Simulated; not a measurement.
# 1 ML Fe on Mo(001), 2 substrate layers, relaxed: exchange against strain, a fit and a prediction

How does one exchange coupling of 1 ML Fe on Mo(001), 2 substrate layers, relaxed follow strain? One row of the series is withheld as a test of the fit.

Program: an electronic-structure code. Level of theory: LDA; plane-wave spin-polarised DFT, collinear, PAW, exchange couplings from one run's states; PAW set soft_1. Results are calculated unless marked as measured.

In doubt: couplings from runs with rigid moments are approximate, which bears on exchange couplings and what follows from them.

### Step 1. Starting point

The cell holds 6 atoms: 4 Mo and 2 Fe. Its edges and angles: a = 6.294 Å, b = 4.450 Å, c = 16.962 Å, α = 90.0°, β = 90.0°, γ = 45.0°. Relaxed from a cell built as: pseudomorphic film on a typed substrate lattice, hard-sphere layer spacings, unrelaxed, 14 A of vacuum. Vacuum lies along c.

### Step 2. The reference run

input.yaml reads:

```yaml
crystal:
  lattice:
    - [6.29366, 0.0, 0.0]
    - [3.14683, 3.14683, 0.0]
    - [0.0, 0.0, 16.961526]
  atoms:
    - { symbol: Mo, position: [0.0, 0.0, 0.42710971] }
    - { symbol: Mo, position: [0.5, 0.0, 0.42710971] }
    - { symbol: Mo, position: [0.0, 0.5, 0.50402927] }
    - { symbol: Mo, position: [0.5, 0.5, 0.50402927] }
    - { symbol: Fe, position: [0.0, 0.0, 0.57432302], spin: 2.3 }
    - { symbol: Fe, position: [0.5, 0.0, 0.57432302], spin: -2.3 }
magnetization:
  spin_polarized: true
kpoints:
  mp_grid: { grid: [7, 14, 1] }
  band_path:
    path:
      - [0.0, 0.0, 0.0]
      - [-0.5, -0.5, 0.0]
      - [0.0, -0.5, 0.0]
      - [0.0, 0.0, 0.0]
    npoints: 11
hamiltonian:
  xc: lda
  pseudopotentials: { kind: paw, paw: { folder: soft_1 }, xc_functional: pbe }
scf:
  occupations: { method: fermi_dirac, width: 0.15 }
  lower_state_search: "off"
output:
  write_bands: true
  eigenstates:
    nscf_kmesh: { grid: [12, 24, 1] }
    top_band: c66
    exchange_couplings: { magnetic: [{ species: Fe }], moments: rigid }
checkpoint:
  read: ground.run
```

Run with:

```
dft run input.yaml --threads 4 --pin off --max-ram 8192MiB --backend cpu --events-out ev --progress --plain --runs-dir out
```

Numbers of over 12 decimals in the logs are rounded to 6 here.

The program printed:

```text
[...]
k-point 0 ↑: bands = [... 40 lower, 1.3983, 1.3983, 1.6965, 1.8273, 2.1081, 2.1580, 2.1580, 2.2374, ... 10 higher]
  k-point 1 ↑: bands = [... 40 lower, 1.2958, 1.4099, 1.5965, 1.8922, 1.9314, 2.0894, 2.2991, 2.4459, ... 10 higher]
  k-point 2 ↑: bands = [... 40 lower, 1.1092, 1.2103, 1.6279, 1.8145, 2.0123, 2.2515, 2.3513, 2.5576, ... 10 higher]
  k-point 19 ↓: bands = [... 40 lower, 0.9007, 1.3366, 1.4022, 1.5911, 1.6840, 1.8481, 2.3053, 2.3708, ... 10 higher]
[key lines of the parts left out:]
SCF converged after 3 iterations
Magnetization: -0.0000 μB (44.0000 up, 44.0000 down)
Free energy (F): -28202.827350 eV
Fermi energy:    1.911703 eV
```

Elapsed: 4 min, on 4 threads of Arm Neoverse V1, shared host; peak memory 2.1 GiB; 16 min of CPU time.

The state is antiferromagnetic, the couplings are taken by the formula for rigid moments, and E = −Σ J_ij e_i·e_j over ordered pairs of unit vectors. The series follows the Fe–Fe pairs at 3.15 Å that are the strongest in this run. The other runs scale the plane of the sheet and the atoms with it by 1 + ε, without relaxing, and converge the same order anew.

### Step 3. The series

| strain ε (%) | J (meV) | mean-field temperature (K) | largest moment (μB) | cheapest rotation on the mesh | gap |
| --- | --- | --- | --- | --- | --- |
| -4 | -6.937 | 332 | 2.06 | not negative | none |
| -2 | -6.28 | 307 | 2.21 | not negative | none |
| 0 | -5.184 | 260 | 2.33 | not negative | none |
| +2 | ? | ? | ? | ? | ? |
| +4 | -2.458 | 142 | 2.49 | not negative | none |

The cheapest rotation is the lowest energy of a small turn of the moments; a negative one marks a state that is not the lowest by its couplings. Wanted: J at strain ε = +2 %.

### Step 4. The fit

J is a net of several terms, and no law is assured; as a first guess try a power of the distance, |J| ∝ d^(−n), a straight line of ln|J| against ln(1 + ε): ln|J| = a + b ln(1 + ε), with n = −b.

| x = ln(1 + ε) | y = ln\|J\| | x − x̄ | y − ȳ | fit |
| --- | --- | --- | --- | --- |
| -0.04082 | 1.937 | -0.0354 | 0.357 | 2.050 |
| -0.02020 | 1.837 | -0.0148 | 0.258 | 1.776 |
| 0 | 1.646 | 0.00545 | 0.0658 | 1.507 |
| 0.03922 | 0.8993 | 0.0447 | -0.680 | 0.9857 |

With x̄ = -0.005451 and ȳ = 1.580, least squares gives b = Σ(x − x̄)(y − ȳ)/Σ(x − x̄)² = -13.30 and a = ȳ − b x̄ = 1.507. At x = 0.01980 the line gives y = 1.244, so J = -3.47 meV.

### Step 5. Results

```yaml
j_predicted_by_the_fit: -3.47 meV
j_of_the_withheld_run: -3.84 meV
mean_field_temperature_of_the_withheld_run: 202 K
largest_moment_of_the_withheld_run: 2.42 μB
its_cheapest_rotation_and_gap: not negative, none
```

**Reading.** The fit predicts -3.47 meV, and the withheld run gave -3.84 meV: a miss of 9.7 %. The line holds the rows used within 13 % of J, so the simple law is only rough over this range. No exponent is read from so poor a fit. In 5 of the 5 runs the program gave no Tyablikov temperature (low dimensional). At constrained moments the reference run gives -5.08 meV for these pairs.

To bear in mind: Computed site moments are counted inside spheres whose size follows the cell. Couplings at rigid moments can miss size and sign. Atoms were strained with the cell and not relaxed. Temperatures are mean-field values for classical spins, which lie above the model's own transition. Against total energies, these couplings put the other orders at 24 meV («antiferro q=(0,1/2,0) +−», self-consistent 45) and 41 meV («ferro +», self-consistent 54) a magnetic atom above «antiferro q=(1/2,1/2,0) +−» (free energies at a smearing of 0.15 eV; pairs out to 6.3 Å, the last 1 Å of which moves the sums by up to 1.0e-4 meV; q in fractions of the reciprocal vectors of the smallest cell). The program's own search for lower states was off in the run that this rests on.

[Logs and program files are shortened in this print: banners, set-up blocks, solver, clock and traceback lines can be left out without a mark of their own.]

[Logs are printed without paths, hosts, clocks, repeated set-up lines and the standing remarks that a program may print on its own settings, such as how far it seeks lower states.]

[Hosts, paths, dates, database ids (printed as entryN), source tags and the programs' standing remarks are cut or masked in the printed files.]

[Where a cell is said to come from a database of computed structures, the database is the Materials Project.]
